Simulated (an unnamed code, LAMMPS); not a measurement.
# How settings change the result for liquid 68SiO2-14MgO-18Li2O (mol %) at 2000 K (160 atoms), part 2 of 2

One fixed geometry of liquid 68SiO2-14MgO-18Li2O (mol %) at 2000 K (160 atoms) is solved on a ladder of settings. A setting counts as converged where the r.m.s. difference of forces stays under 1 % of the r.m.s. force.

unnamed code; Kohn-Sham DFT, PBE, PAW (set soft_2), plane waves.

The cell: 38 Si, 8 Mg, 20 Li and 94 O. The starting topology of bonds comes from the classical model. The Brillouin zone is sampled at Γ only, in a cell whose shortest periodic width is 13 Å.

So far. Step 4 (Support functions low): Forces differ from the reference by 0.82 meV/Å r.m.s., 0.028 % of their size, well within a tolerance of 1 %; the energy by -4.3 meV/atom. It took 69 s and 14 cycles; the reference's time can't be set against it, since the two runs asked for unlike analyses.

## Step 5: Own harder PAW set (930 eV)

Another set of potentials is tried, to see how much of the result hangs on them. Both sets freeze the same number of core electrons. Besides, the cutoff goes from 420 to 930 eV.

This step: Kohn-Sham DFT, PBE, PAW (dft set), plane waves (unnamed code).

File input.yaml:

```yaml
crystal:
  lattice:
    - [12.7388, 0.0, 0.0]
    - [0.0, 12.7388, 0.0]
    - [0.0, 0.0, 12.7388]
  atoms:
    [... the 160 atom lines of step 3 ...]
kpoints:
  mp_grid: { grid: [1, 1, 1] }
hamiltonian:
  xc: pbe
  pseudopotentials: { kind: paw, source: dft }
scf:
  occupations: { method: fixed }
output:
  forces: true
  stress: true
  populations: intrinsic
  dos:
    method: { smearing: { sigma: 0.1 } }
    de: 0.1
    projected: { site_lists: { Li: [Li], Mg: [Mg], O: [O], Si: [Si] } }
  eigenvalues: true
```

On the command line:

```sh
$ dft run input.yaml --threads 8 --pin off --max-ram 15872MiB --backend cpu --events-out ev --progress --plain --runs-dir out
```

Numbers of over 12 decimals in the logs are rounded to 6 here.

The log of the run:

```text
[...]
Crystal: 160 atoms, lattice volume = 2067.215 Å³
Basis set: ecut = 930 eV, 133219 PW (Γ), exchange–correlation on 288×288×288 points (8 copies of the dense FFT grid, shifted against one another)
Bands: 588, of which v1, the nominal top of the filled ones, is band 428 counted from 1 (427 counted from 0)
Symmetry: 1 space group operations
[...]
k-points: 1
[...]
SCF iter   1: F=—  HF=-97199.569460 eV  |F-HF|=—  |Δ(HF+E_count)|=         —  Δρ=1.20e-1  dr2=3.06e2  ethr=3.10e-3  ⟨swp⟩=5.0  Hψ=2594  notcnv=0  defer=158
[...]
SCF iter  13: F=—  HF=-97101.714251 eV  |F-HF|=—  |Δ(HF+E_count)|=   1.86e-6  Δρ=4.73e-6  dr2=4.48e-7  ethr=2.26e-10  ⟨swp⟩=2.0  Hψ=852  notcnv=0  defer=158
SCF iter  14: F=-97101.714251 eV  HF=-97101.714251 eV  |F-HF|=2.54e-8  |Δ(HF+E_count)|=   2.74e-7  Δρ=2.08e-6  dr2=8.14e-8  ethr=1.17e-11  ⟨swp⟩=21.0  Hψ=5055  notcnv=0
SCF 1 converged in 14 iterations: F = -97101.714251 eV  dr2 = 8.14e-8
[...]
SCF converged after 14 iterations
Free energy (F): -97101.714251 eV
[...]
Internal energy: -97101.714251 eV  (E = F + TS)
E sigma→0 (E₀):  -97101.714251 eV
Fermi energy:    4.015544 eV
[...]
Σ components = -97101.714251   (vs F -97101.714251, Δ=0.00e0)
--- Forces (eV/Å), atoms counted from 1 ---
  atom   1  Si    -3.06314797    -2.61395629    -5.19305423
  atom   2  Si    -4.26109217    -6.78090420    11.49244448
  atom   3  Si    -8.06719847    -1.85075658     0.47309114
  atom   4  Si     4.89601041    -2.96168949    10.06455439
[...]
atom 160  O     -2.31534155     2.06772834    -0.26250649
  max |Σ_I F_I| component: 1.67e-4 eV/Å
--- Stress (GPa, compression-positive) ---
        3.934355      -0.236536       3.522986
       -0.236536       5.177074       0.048196
        3.522986       0.048196       8.886117
  P = ⅓ Tr σ = 5.9992 GPa (59.992 kbar)
--- Band table (eV) ---
[...]
--- intrinsic populations: 160 sites ---
  site symbol       q [e]
     0     Si      2.2811
     1     Si      2.2886
     2     Si      2.2429
[...]
159      O      6.9448
  spilling = 0.000000 (of n_electrons = 856.000000)
```

The job ended after 52 s (8 threads of Intel Xeon 6975P-C (Granite Rapids), shared host; peak memory 10 GiB).

Keys that differ from the reference: hamiltonian.pseudopotentials.kind = "paw" and hamiltonian.pseudopotentials.source = "dft".

Forces differ from the reference by 13 meV/Å r.m.s., 0.43 % of their size; the pressure by -0.062 GPa. It took 52 s and 14 cycles; the reference's time can't be set against it, since the two runs asked for unlike analyses.

## Step 6: R2SCAN+rVV10 (500 eV)

The model changes to r2SCAN+rVV10: the semilocal functional is swapped along with the treatment of dispersion, so the differences belong to both. Besides, the cutoff goes from 420 to 500 eV.

This step: Kohn-Sham DFT, r2SCAN+rVV10, PAW (set soft_2), plane waves (unnamed code).

input.yaml, the sections that differ from step 5:

```yaml
hamiltonian:
  xc: r2scan
  dispersion: rvv10
output:
  forces: true
  stress: true
  populations: true
  dos:
    method: { smearing: { sigma: 0.08 } }
    de: 0.1
    projected: { site_lists: { Li: [Li], Mg: [Mg], O: [O], Si: [Si] } }
  eigenvalues: true
# crystal, kpoints, scf: as in step 5
```

The log of the run:

```text
[...]
Crystal: 160 atoms, lattice volume = 2067.215 Å³
Basis set: ecut = 500 eV, 52515 PW (Γ), exchange–correlation on 432×432×432 points (64 copies of the dense FFT grid, shifted against one another)
Bands: 588, of which v1, the nominal top of the filled ones, is band 428 counted from 1 (427 counted from 0)
Symmetry: 1 space group operations
[...]
k-points: 1
[... 5 lines on functional and potentials left out ...]
rVV10 density: all electrons in the spheres
[...]
SCF iter   1: F=—  HF=-97331.060930 eV  |F-HF|=—  |Δ(HF+E_count)|=         —  Δρ=7.38e-3  dr2=1.27e0  dr2_τ=1.15e1  ethr=1.77e-3  ⟨swp⟩=4.0  Hψ=2214  notcnv=0  defer=157
[...]
SCF iter  10: F=—  HF=-97335.110541 eV  |F-HF|=—  |Δ(HF+E_count)|=   1.43e-9  Δρ=2.03e-6  dr2=1.06e-7  dr2_τ=9.11e-9  ethr=1.22e-10  ⟨swp⟩=2.0  Hψ=852  notcnv=0  defer=156
SCF iter  11: F=-97335.110541 eV  HF=-97335.110541 eV  |F-HF|=6.87e-9  |Δ(HF+E_count)|=   3.88e-8  Δρ=1.12e-6  dr2=2.50e-8  dr2_τ=2.89e-9  ethr=1.17e-11  ⟨swp⟩=21.0  Hψ=3886  notcnv=0
SCF 1 converged in 11 iterations: F = -97335.110541 eV  dr2 = 2.50e-8
[...]
SCF converged after 11 iterations
Free energy (F): -97335.110541 eV
[...]
Internal energy: -97335.110541 eV  (E = F + TS)
E sigma→0 (E₀):  -97335.110541 eV
Fermi energy:    3.661360 eV
[...]
Σ components = -97335.110541   (vs F -97335.110541, Δ=0.00e0)
--- Forces (eV/Å), atoms counted from 1 ---
  atom   1  Si    -3.02309581    -2.60880067    -5.21583701
  atom   2  Si    -4.40423571    -6.86765927    11.78369650
  atom   3  Si    -8.30613491    -1.75118633     0.62098484
  atom   4  Si     4.79266938    -2.88260059    10.17681596
[...]
atom 160  O     -2.36266879     2.00467918    -0.23367943
  max |Σ_I F_I| component: 2.11e-4 eV/Å
--- Stress (GPa, compression-positive) ---
       -0.814353      -0.264918       3.552399
       -0.264924       0.327620       0.194346
        3.552395       0.194353       3.972216
  P = ⅓ Tr σ = 1.1618 GPa (11.618 kbar)
--- Band table (eV) ---
[...]
--- Löwdin populations: 160 sites ---
  site symbol       q [e]
     0     Si      2.2576
     1     Si      2.2516
     2     Si      2.2221
[...]
159      O      6.8583
  spilling = 0.012479 (of n_electrons = 856.000000)
```

It took 83 s on 8 threads; peak memory 8.2 GiB.

Keys that differ from the reference: hamiltonian.dispersion = "rvv10" and hamiltonian.xc = "r2scan".

Forces differ from the reference by 150 meV/Å r.m.s., 5.0 % of their size; the pressure by -4.9 GPa and the gap by +0.46 eV. It took 83 s and 11 cycles; the reference's time can't be set against it, since the two runs asked for unlike analyses.

## Step 7: Cutoff 200 eV

The basis is cut, and this run measures the price in accuracy. It goes from 420 to 200 eV.

This step: Kohn-Sham DFT, PBE, PAW (set soft_2), plane waves (unnamed code).

input.yaml, the sections that differ from step 6:

```yaml
hamiltonian:
  xc: pbe
output:
  forces: true
  stress: true
  populations: intrinsic
  dos:
    method: { smearing: { sigma: 0.1 } }
    de: 0.1
    projected: { site_lists: { Li: [Li], Mg: [Mg], O: [O], Si: [Si] } }
  eigenvalues: true
basis:
  ecutwfc: "200 eV"
# crystal, kpoints, scf: as in step 6
```

The log of the run:

```text
Warning: basis.ecutwfc = 200 eV is below the records' recommended 420 eV, and the density's cutoff is lower with it unless basis.ecutrho_ratio is high enough to keep the records' density cutoff: compare with a run at a higher cutoff
[...]
Crystal: 160 atoms, lattice volume = 2067.215 Å³
Basis set: ecut = 200 eV, 13205 PW (Γ), exchange–correlation on 120×120×120 points (8 copies of the dense FFT grid, shifted against one another)
Bands: 588, of which v1, the nominal top of the filled ones, is band 428 counted from 1 (427 counted from 0)
Symmetry: 1 space group operations
[...]
k-points: 1
[...]
SCF iter   1: F=—  HF=-96502.139101 eV  |F-HF|=—  |Δ(HF+E_count)|=         —  Δρ=1.34e-1  dr2=1.52e2  ethr=1.77e-3  ⟨swp⟩=5.0  Hψ=2066  notcnv=0  defer=158
[...]
SCF iter  12: F=-96450.819046 eV  HF=-96450.819046 eV  |F-HF|=1.69e-8  |Δ(HF+E_count)|=   1.53e-7  Δρ=1.38e-6  dr2=4.70e-8  ethr=1.17e-11  ⟨swp⟩=16.0  Hψ=3777  notcnv=0
SCF 1 converged in 12 iterations: F = -96450.819046 eV  dr2 = 4.70e-8
[...]
SCF converged after 12 iterations
Free energy (F): -96450.819046 eV
[...]
Internal energy: -96450.819046 eV  (E = F + TS)
E sigma→0 (E₀):  -96450.819046 eV
Fermi energy:    4.181730 eV
[...]
--- Forces (eV/Å), atoms counted from 1 ---
  atom   1  Si    -2.66715540    -2.03453485    -4.26639686
  atom   2  Si    -4.36592345    -5.99836005    10.33619206
  atom   3  Si    -7.15786447    -1.24373249     0.47825009
  atom   4  Si     4.63545010    -2.63324186     8.81337995
  atom   5  Si    -5.17646731    -1.18890335     5.21515408
  atom   6  Si     4.89704771    -4.73449804    -1.45284708
  atom   7  Si    -3.83576383    -4.87966730    -0.14246126
  atom   8  Si     2.05459253     2.91359690    -3.95277087
  atom   9  Si     1.67033889     3.23762882     2.12661830
  atom  10  Si     2.64065599    -1.53279974    -0.84211835
  atom  11  Si     0.31895514     0.31835472    -0.34347550
  atom  12  Si     3.97355144     3.84559527     2.01721004
  atom  13  Si     1.41729695    -2.13094836     0.28150743
  atom  14  Si    -0.62157986     1.03112777     1.25365540
[...]
atom 159  O     -0.90172910     2.32224081     3.67618385
  atom 160  O     -1.37988653     1.66382050    -0.35233278
  max |Σ_I F_I| component: 6.64e-3 eV/Å
--- Stress (GPa, compression-positive) ---
        5.067948      -0.272936       2.703068
       -0.272938       6.239209       0.009055
        2.703068       0.009058       9.590371
  P = ⅓ Tr σ = 6.9658 GPa (69.658 kbar)
--- Band table (eV) ---
[...]
--- intrinsic populations: 160 sites ---
  site symbol       q [e]
     0     Si      2.2685
     1     Si      2.2722
     2     Si      2.2357
[...]
159      O      6.9626
  spilling = -0.000000 (of n_electrons = 856.000000)
```

Elapsed: 7.1 s, on 8 threads; peak memory 1.5 GiB.

The program notes that the cutoff lies under the one recommended for these potentials.

Forces differ from the reference by 482 meV/Å r.m.s., 16 % of their size, far over a tolerance of 1 %; the energy by +4085 meV/atom, the pressure by +0.90 GPa and the gap by -0.16 eV. The setting is coarser than the default on purpose.

## Step 8: The ladder side by side

Differences are against the plane-wave reference (Kohn-Sham DFT, PBE, PAW (set soft_2), plane waves), whose r.m.s. force component is 2.98 eV/Å. Energies are set beside the reference only for runs with its functional, potentials and electron count. The program adds a Pulay correction for the finite basis to its stress, so pressure follows the cutoff otherwise than in a code without one. Times are for 8 threads of Intel Xeon 6975P-C (Granite Rapids), shared host. The reference's time includes ELF and grids, which some other runs skip.

```csv
run,"Δ force, r.m.s. (meV/Å)",share of r.m.s. force (%),Δ energy (meV/atom),Δ pressure (GPa),Δ gap (eV),cycles,time,host memory (GiB)
reference,-,-,-,-,-,11,15 s,3.4
support functions low,0.817,0.0275,-4.32,0.0056,0.001,14,69 s,4.7
own harder PAW set (930 eV),12.7,0.428,-,-0.0625,8.0e-4,14,52 s,10
r2SCAN+rVV10 (500 eV),150,5.04,-,-4.90,0.456,11,83 s,8.2
cutoff 200 eV,482,16.2,4085,0.904,-0.162,12,7.1 s,1.5
```

## Step 9: What the reference run shows

With the settings judged, the reference run is read for its physics.

Length of the force by element:

```csv
element,coordination,atoms,mean length of the force (eV/Å),spread,least,most
Li,all,20,1.37,0.670,0.468,2.98
Mg,all,8,2.14,0.538,1.07,2.78
O,all,94,3.90,2.71,0.399,14.7
Si,all,38,6.69,2.99,1.00,14.1
```

Löwdin charges by element (they lack the spilled electrons, 0.067 e an atom on average):

| element | coordination | atoms | mean charge (e) | spread | least | most |
| --- | --- | --- | --- | --- | --- | --- |
| Li | all | 20 | 0.782 | 0.0173 | 0.741 | 0.811 |
| Mg | all | 8 | 1.63 | 0.0161 | 1.59 | 1.65 |
| O | all | 94 | -0.881 | 0.105 | -1.09 | -0.741 |
| Si | all | 38 | 1.71 | 0.0557 | 1.60 | 1.84 |

Density of states as counts of states in windows of 1 eV (from the Fermi level), total and the larger projections:

```csv
from (eV),to (eV),total,O p,Si p
-10,-9,17.0,11.8,1.5
-9,-8,29.1,21.2,3.9
-8,-7,29.1,21.8,5.1
-7,-6,40.0,31.4,5.6
-6,-5,71.5,59.3,6.4
-5,-4,78.3,68.3,4.7
-4,-3,93.6,85.3,3.3
-3,-2,85.7,80.1,2.1
-2,-1,66.4,62.8,1.3
-1,0,32.9,31.3,0.6
0,1,3.0,2.8,0.1
1,2,2.0,0.3,0.0
2,3,6.3,0.8,0.5
3,4,15.9,2.0,2.3
4,5,25.5,3.2,5.4
```

With fixed occupations the program's Fermi level is the highest filled level; weight inside the gap is the broadening of levels at its edges.

Between -26 and -10 eV lie 205 more states.

The stored curve holds about 752 of the 856 electrons; the rest, give or take the few that broadening carries across the Fermi level, lie in deeper levels below its range.

The levels nearest the highest filled one (over half full), pooled over k-points and spins:

```csv
level less the highest filled one (eV),occupation
-0.511,2
-0.375,2
-0.268,2
-0.0837,2
-0.0256,2
0,2
1.62,0
2.22,0
2.67,0
2.77,0
3.06,0
3.33,0
```

Valence density in the bc plane at fractional x = 0.399, with atoms of Si and Mg and Li and O within 0.2 Å of it. It is the smooth field of the valence electrons, not physical close to the nuclei.

Ten steps, logarithmic in the rise over the least value, from '0' (0 e/Å³) to '9' (20 e/Å³), each cell a mean:
```
101122100000000000012221122210012221
000000000000000000011111111110000011
000000000000000000123321000000000011
000001111000000001356631000000111100
000012332100000000256631111111222100
121013443100000000123322245432111110
242012332111100000111012467642123321
110001221112110000122212356532235653
100011211111100001343211112211136764
000001112221100001233210000000124442
000000011221000000111100000011112210
000000000110000000000000000122211110
100000000000000000000000000122111332
410000000000365200000000000011123566
420000000001699610001210001000013576
210000000001366310015751011000001344
110000000000001123213530111000000111
442100000000001356531000011000000012
775200000000001367631000000000000025
665200000000001234321000000000000024
333110000011232222221100001464100112
212332211123566421245531003898323443
323465321123566421357752101575236764
212455321112233111245542111110125664
```
Columns run along b (12.7 Å), rows up along c (12.7 Å). Atoms in or near the plane, at fractional coordinates: Si at (0.24, 0.65), Si at (0.87, 0.49), Si at (0.60, 0.72), Mg at (0.38, 0.38), Mg at (0.78, 0.09), Li at (0.59, 0.34), O at (0.92, 0.65), O at (0.48, 0.24), O at (0.73, 0.71), O at (0.57, 0.05), O at (0.93, 0.04), O at (0.96, 0.40), O at (0.02, 0.21).

Electrostatic potential energy in the bc plane at fractional x = 0.399, with atoms of Si and Mg and Li and O within 0.2 Å of it. With pseudopotentials it is smooth inside the atoms' cores, unlike the true potential.

Values in eV, 13 rows by 16 columns, each cell a mean:
```
  2   6   8   7   6   9   9   9   7   0  -1   5   7   8   6   1
  1   7   9   9   9   9   9   9  -1 -11   4   7   8   7   5  -2
  1   6   3   0   9  10  10   9  -9 -27   1   6   2 -17  -6   3
 -9   1   3 -11  -6   8  10   8  -9 -44 -22 -31 -23 -33 -19   0
  7   8   2 -37 -35   3  10   9  -1 -12  -1   1   4   4 -29 -19
 10  10   8  -2  -2   7   8   8   6   8   9  10   8  -1  -7   4
  9  10  10   9   7   4   4   7   9   8   7   7   3 -33 -39  -1
  3  10  10   9   6 -18 -30   1   6   1   2  -1   3  -5 -13 -32
  4   9  10  10   7 -10 -20   3   2 -22  -4   4   7   8   6  -6
-11   6  10  10  10   9   7 -22  -6   4   7   9   9   9   7   1
-33  -1   8   8   8   9   8 -14  -5   8   8   6   1   4   8  -1
-33 -19   2  -1  -7  -9 -14 -16 -15  -7   7  -5 -41 -15   1  -4
 -9 -15 -17  -2 -11  -7  -7   5  -9 -30   3   2 -12   0 -23 -24
```
Columns run along b (12.7 Å; values clipped at the 3rd and 97th percentile), rows up along c (12.7 Å). Atoms in or near the plane, at fractional coordinates: Si at (0.24, 0.65), Si at (0.87, 0.49), Si at (0.60, 0.72), Mg at (0.38, 0.38), Mg at (0.78, 0.09), Li at (0.59, 0.34), O at (0.92, 0.65), O at (0.48, 0.24), O at (0.73, 0.71), O at (0.57, 0.05), O at (0.93, 0.04), O at (0.96, 0.40), O at (0.02, 0.21).

Mean Löwdin charges: Li +0.78, Mg +1.63, O -0.88, Si +1.71 e (they miss 1.3 % of the electrons, so they add up to more than the cell's charge).

## Step 10: Local order

Bonds and neighbours are counted at the geometry of the runs.

Density 2.33 g/cm³, 12.92 Å³ an atom.

Pair distribution functions g(r), in bins of 0.2 Å:

| r (Å) | total | O-O | O-Si | O-Li | O-Mg | Si-Si | Si-Li |
| --- | --- | --- | --- | --- | --- | --- | --- |
| 1.30 | 0.03 | 0.00 | 0.12 | 0.00 | 0.00 | 0.00 | 0.00 |
| 1.50 | 1.83 | 0.00 | 6.54 | 0.00 | 0.00 | 0.00 | 0.00 |
| 1.70 | 1.68 | 0.00 | 5.79 | 0.45 | 0.00 | 0.00 | 0.00 |
| 1.90 | 0.66 | 0.00 | 0.74 | 1.92 | 2.62 | 0.00 | 0.00 |
| 2.10 | 0.55 | 0.04 | 0.11 | 1.60 | 3.92 | 0.00 | 0.00 |
| 2.30 | 0.56 | 0.41 | 0.04 | 1.67 | 1.23 | 0.00 | 0.38 |
| 2.50 | 1.21 | 2.71 | 0.00 | 1.14 | 0.51 | 0.00 | 0.67 |
| 2.70 | 1.13 | 2.38 | 0.12 | 0.72 | 0.29 | 0.45 | 1.06 |
| 2.90 | 0.86 | 1.29 | 0.16 | 0.57 | 0.40 | 1.21 | 2.04 |
| 3.10 | 0.71 | 0.76 | 0.31 | 0.55 | 0.11 | 2.83 | 1.23 |
| 3.30 | 0.95 | 0.87 | 0.65 | 0.80 | 0.71 | 2.01 | 1.19 |
| 3.50 | 0.89 | 0.75 | 1.09 | 0.75 | 0.53 | 0.38 | 1.16 |
| 3.70 | 1.00 | 0.83 | 1.42 | 0.86 | 0.87 | 0.32 | 0.88 |
| 3.90 | 1.17 | 0.83 | 1.53 | 1.34 | 1.58 | 0.75 | 0.92 |
| 4.10 | 1.13 | 0.71 | 1.73 | 1.24 | 1.42 | 0.82 | 0.84 |
| 4.30 | 1.20 | 0.88 | 1.78 | 1.36 | 1.35 | 0.87 | 0.76 |
| 4.50 | 0.99 | 0.83 | 0.97 | 1.08 | 1.61 | 1.52 | 0.91 |
| 4.70 | 1.00 | 1.13 | 0.82 | 0.89 | 0.90 | 1.86 | 0.93 |
| 4.90 | 1.07 | 1.33 | 0.72 | 1.19 | 0.96 | 1.04 | 1.40 |
| 5.10 | 0.98 | 1.29 | 0.67 | 1.05 | 0.47 | 0.97 | 1.04 |
| 5.30 | 1.00 | 1.11 | 0.83 | 0.76 | 0.97 | 1.05 | 1.57 |
| 5.50 | 0.90 | 1.06 | 0.82 | 0.84 | 0.91 | 0.57 | 1.11 |
| 5.70 | 0.85 | 0.82 | 0.75 | 0.98 | 0.88 | 1.12 | 0.84 |
| 5.90 | 0.94 | 0.83 | 1.05 | 1.08 | 0.91 | 0.69 | 0.87 |
| 6.10 | 1.03 | 0.93 | 1.03 | 1.13 | 1.20 | 0.94 | 1.23 |
| 6.30 | 1.03 | 1.00 | 1.11 | 1.06 | 0.99 | 0.57 | 1.09 |

A closer look about O97, which bears the longest force: 12 atoms, nearest first, numbered in the order of the input, with positions taken from that point.

```
atom      x      y      z  distance (Å)  Löwdin charge (e)     Fx     Fy  Fz (eV/Å)
 O97   0.00   0.00   0.00          0.00              -1.01  13.84  -3.95      -2.95
Si35  -1.30   0.38   0.33          1.40               1.70  -7.72   2.60       1.51
Mg46   1.75  -0.29  -1.05          2.06               1.64  -1.59   0.35       1.60
O123  -2.10   0.16  -1.05          2.35              -0.81  -3.26  -0.75      -1.60
 O71  -1.92  -0.13   1.66          2.54              -1.05  -0.89  -1.65       3.45
 O79  -1.42   1.99   0.69          2.54              -0.81  -1.76   2.15       1.16
O137   1.71   1.58  -1.74          2.91              -1.05  -0.57   1.43      -1.67
Li58   0.93  -1.10   2.76          3.11               0.81  -0.26   0.83      -0.36
O121   2.74  -1.16   1.43          3.30              -1.04  -0.27  -0.61      -0.93
O154   1.78   2.76   0.37          3.30              -0.82  -6.46   1.74      -5.55
Si23  -2.44  -1.05  -2.13          3.40               1.71  -0.66   1.75       3.54
Si19   1.20   3.01  -1.06          3.41               1.70  -1.15  -2.55       0.54
```

## Step 11: What came out

| Item | Value |
| --- | --- |
| free energy per atom | -606.9026 eV/atom |
| pressure | 6.062 GPa |
| r.m.s. force component | 2.975 eV/Å |
| gap (highest filled to lowest empty level) | 1.619 eV |
| wall time of the 5 DFT runs | 3.8 min |

No finished run tests a higher cutoff or a denser k-mesh on its own, so convergence there is open. Of the numerical variants, support functions low (0.028 %) stays within 1 % of the reference; cutoff 200 eV (16 %) lies over 1 %. Among the changes of functional, dispersion, potentials or spin set against this reference, r2SCAN+rVV10 (500 eV) moves the forces most, by 150 meV/Å r.m.s. (5.0 %). At 160 atoms the run with support functions low takes roughly 4.7 times the time of plane waves (whose run also made extra analyses, so the like-for-like ratio is larger), in 14 SCF cycles against 11. Differences between support functions and plane waves include what basis error the plane-wave run still has.

The highest filled and lowest empty levels differ by 1.62 eV (at Γ alone); a semilocal functional tends to put such gaps too low. In a disordered cell it changes from sample to sample and from frame to frame.

**Limits.** The force components of 3.0 eV/Å r.m.s. reflect the temperature of the frame as well as the gap between the generating potential and DFT. The stress is far from hydrostatic: its diagonal is 4.0, 5.2, 9.0 GPa, compression counted positive. The pressure of 6.1 GPa is that of one thermal frame, in which the classical model's bond lengths enter as well as the volume, without the kinetic term.

[Logs are printed without paths, hosts, clocks, repeated set-up lines and the standing remarks that a program may print on its own settings, such as how far it seeks lower states.]

[Hosts, paths, dates, database ids (printed as entryN), source tags and the programs' standing remarks are cut or masked in the printed files.]
